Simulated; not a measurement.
# Calculated records

## Lattice dynamics of SnTe2 monolayer (2H)

The cell holds 3 atoms: 1 Sn and 2 Te. Cell: a = 3.711 Å, b = 3.711 Å, c = 32.576 Å, α = 90.0°, β = 90.0°, γ = 120.0°. Vacuum lies along c.

```
Sn Te
1.0
     3.71083    0.00000    0.00000
    -1.85541    3.21367    0.00000
     0.00000    0.00000   32.57585
Sn Te
1 2
Direct
  0.33333 0.66667 0.30698
  0.66667 0.33333 0.37246
  0.66667 0.33333 0.24149
```

```
method                                                  : DFT PBEsol, scalar-relativistic, plane waves, PAW; PAW set soft_1
program                                                 : unnamed code
settings of one run                                     : cutoff 420 eV, 20×20×1 k-mesh, 4×4×1 q-mesh, Methfessel-Paxton occupations, smearing width 0.2 eV, PAW set soft 1
cost                                                    : 5 runs, 37 min in all on 4 threads of Arm Neoverse V1, shared host (the runs of this entry)
notes                                                   : Values taken over the cell’s volume include its vacuum. The program’s warnings: eigensolver not converged, symmetry narrowed by fft grid and vibrations at or below zero. With no gap, or one that is small against the smearing, the frequencies hang on the k mesh and the smearing, most of all near Kohn anomalies. In a sheet or slab the interpolated bending branch near Γ is rough, since the rotational sum rule isn’t imposed. Spin-orbit coupling is left out, which can matter for the heavy elements here. The PAW files were made for PBE and serve the other functionals too. A phonon run warned that its eigensolver left some bands unconverged in a pass. [rest of the remark cut]
space group after relaxation (within 0.01 Å)            : P-6m2
area per atom                                           : 3.98 Å²
electronic character                                    : no gap on this mesh
highest optical mode at the zone centre (no LO-TO term) : 121 cm⁻¹
lowest optical zone-centre mode                         : 60.1 cm⁻¹
lowest mode on the q mesh (acoustic modes at Γ apart)   : -30.9 cm⁻¹
highest frequency on the path or at a solved wavevector : 145 cm⁻¹
imaginary modes on the 4×4×1 q mesh                     : yes
```

Modes are clearly imaginary (beyond 10i cm⁻¹) at 3 of the 4 irreducible wavevectors, most at q = (0, -0.5, 0) (30.9i cm⁻¹), so this structure is not a minimum of the energy. The optical modes at Γ span 60 to 121 cm⁻¹.

[Logs are printed without paths, hosts, clocks, repeated set-up lines and the standing remarks that a program may print on its own settings, such as how far it seeks lower states.]

[Hosts, paths, dates, database ids (printed as entryN), source tags and the programs' standing remarks are cut or masked in the printed files.]
